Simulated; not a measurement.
## 1T-SbSI monolayer: dipole of the cell against applied field, fitted and tested on a withheld row

System: 1T-SbSI monolayer, 1 I, 1 Sb and 1 S in the cell. Cell as run: a = 4.025, b = 4.025, c = 21.480 Å, angles 90.0, 90.0, 120.0°, 3 atoms. From the study “1T-SbSI monolayer in a perpendicular field”.

Method: plane-wave DFT, PBE-D3(BJ), built-in PAW (set soft_1); response to a field along the normal, atoms held; PAW set soft_1. The program's warnings: xc potential rough in thin density. Semilocal functionals give gaps that are too small, and excitons are not included. The field series itself is without spin-orbit coupling.

Computed values, one withheld:

| applied field (V/Å) | dipole of the cell (e·Å) |
| --- | --- |
| -0.2 | -0.1183 |
| -0.1 | ? |
| 0 | -0.0328 |
| 0.1 | 0.0100 |
| 0.2 | 0.0527 |
| 0.35 | 0.1169 |

**Question.** What dipole of the cell should the row at applied field = -0.1 V/Å hold? Fit a suitable law to the other rows.

**Law.** In a weak field the induced dipole is proportional to the field, so the points should lie on a straight line whose intercept is the permanent dipole. In symbols, p = c0 + c1 F, with dipole of the cell in e·Å.

**Fit.** Least squares on 5 rows: the means are 0.09 for F and 0.0057 for the value; the sums about the means are Sxx = 0.172 and Sxy = 0.07355. So c1 = Sxy/Sxx = 0.427616 and c0 = 0.0057 − c1 × 0.09 = -0.032785.

| applied field (V/Å) | computed | fit | computed − fit |
| --- | --- | --- | --- |
| -0.2 | -0.1183 | -0.11831 | 0.00001 |
| 0 | -0.0328 | -0.03279 | -0.00002 |
| 0.1 | 0.0100 | 0.00998 | 0.00002 |
| 0.2 | 0.0527 | 0.05274 | -0.00004 |
| 0.35 | 0.1169 | 0.11688 | 0.00002 |

The slope, 0.428 e Å²/V, is the response of the cell; times 14.40 eV Å it is a polarisability volume α of 6.16 Å³. Over the cell's area of 14.03 Å², 4πα/A = 5.51 Å, which in a slab model is d (1 − 1/ε).

**Prediction.** At applied field = -0.1 V/Å the law predicts -0.07555 e·Å. The computed value is -0.0756 e·Å, within one unit of its last digit of the prediction. The row lies between fitted rows, so this is an interpolation. The miss is of the size of the rounding of the printed values.

Measured cost of this study's runs, whether or not they are used above (PBE-D3(BJ), SbSI, 3 atoms, k-mesh 12×12×1, cutoff 420 eV), all on 4 threads of Arm Neoverse V1, shared host:

| run | runs | wall time |
| --- | --- | --- |
| SCF, bands and DOS | 2 | 13 s each |
| SCF and bands | 4 | 8.3 to 9.1 s each |

[Hosts, paths, dates, database ids (printed as entryN), source tags and the programs' standing remarks are cut or masked in the printed files.]

[Maps of the electrostatic potential energy from the program leave out the sawtooth potential of an applied field or a dipole correction, so their vacuum need not be flat; planar profiles and work functions include it.]
